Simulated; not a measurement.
# Calculated records

## SrHf3, from a guessed structure to a relaxed one

It takes space group I4/mmm (No. 139, tetragonal). Conventional cell: a = 4.724 Å, b = 4.724 Å, c = 9.212 Å, α = 90.00°, β = 90.00°, γ = 90.00°. Hf has 8 Hf at 3.30 Å and 4 Sr at 3.34 Å nearest. Hf has 4 Sr at 3.30 Å and 8 Hf at 3.30 to 3.34 Å nearest. Nearest to Sr lie 12 Hf at 3.30 to 3.34 Å. Farther neighbours are not listed.

```
Hf Sr
1.0
    -2.36209    2.36209    4.60610
     2.36209   -2.36209    4.60610
     2.36209    2.36209   -4.60610
Hf Sr
3 1
Cartesian
  0.0000 0.0000 4.6061
  2.3621 0.0000 2.3030
  0.0000 2.3621 2.3030
  0.0000 0.0000 0.0000
```

```yaml
method: DFT, PBE, plane-wave PAW, files of the set soft_1, scalar-relativistic, no spin, cell and ions relaxed at zero pressure; PAW set soft_1 (and 1 further level or step)
program: unnamed code
settings_of_one_run: cutoff 420 eV, 8×8×8 k-mesh, Fermi-Dirac occupations, smearing width 0.05 eV, PAW set soft 1
cost: 2 runs, 50 s in all on 4 threads of Arm Neoverse V1, shared host (the runs of this entry)
notes: Bands cross the Fermi level, so it is a metal or semimetal at this level. Spin-orbit coupling is left out, which can matter for elements this heavy.
space_group_relaxed: I4/mmm
conventional_cell: a = 4.724, b = 4.724, c = 9.212 Å; α = 90.0°, β = 90.0°, γ = 90.0°
volume_per_atom: 25.70 Å³ (guess 27.63)
```

SrHf3 relaxes to I4/mmm with a = 4.724, b = 4.724 and c = 9.212 Å. The guessed volume was 7 % too large.

**SrHf3, from a guessed structure to a relaxed one**

Symmetry: Pm-3m, No. 221, cubic system. The conventional cell has a = 4.686 Å, b = 4.686 Å, c = 4.686 Å, α = 90.00°, β = 90.00°, γ = 90.00°. Nearest to Hf lie 8 Hf at 3.31 Å and 4 Sr at 3.31 Å. Nearest to Sr lie 12 Hf at 3.31 Å. Farther neighbours are not listed.

```yaml
method: DFT, PBE, plane-wave PAW, files of the set soft_1, scalar-relativistic, no spin, cell and ions relaxed at zero pressure; PAW set soft_1 (and 1 further level or step)
program: unnamed code
settings_of_one_run: cutoff 420 eV, 6×6×6 k-mesh, Fermi-Dirac occupations, smearing width 0.05 eV, PAW set soft 1
cost: 2 runs, 17 s in all on 4 threads of Arm Neoverse V1, shared host (the runs of this entry)
notes: Bands cross the Fermi level, so it is a metal or semimetal at this level. Spin-orbit coupling is left out, which can matter for elements this heavy.
space_group_relaxed: Pm-3m
conventional_cell: a = 4.686, b = 4.686, c = 4.686 Å; α = 90.0°, β = 90.0°, γ = 90.0°
volume_per_atom: 25.72 Å³ (guess 27.60)
```

SrHf3 relaxes to Pm-3m with a = 4.686, b = 4.686 and c = 4.686 Å. The guessed volume was 7 % too large.

[Logs are printed without paths, hosts, clocks, repeated set-up lines and the standing remarks that a program may print on its own settings, such as how far it seeks lower states.]

[Hosts, paths, dates, database ids (printed as entryN), source tags and the programs' standing remarks are cut or masked in the printed files.]
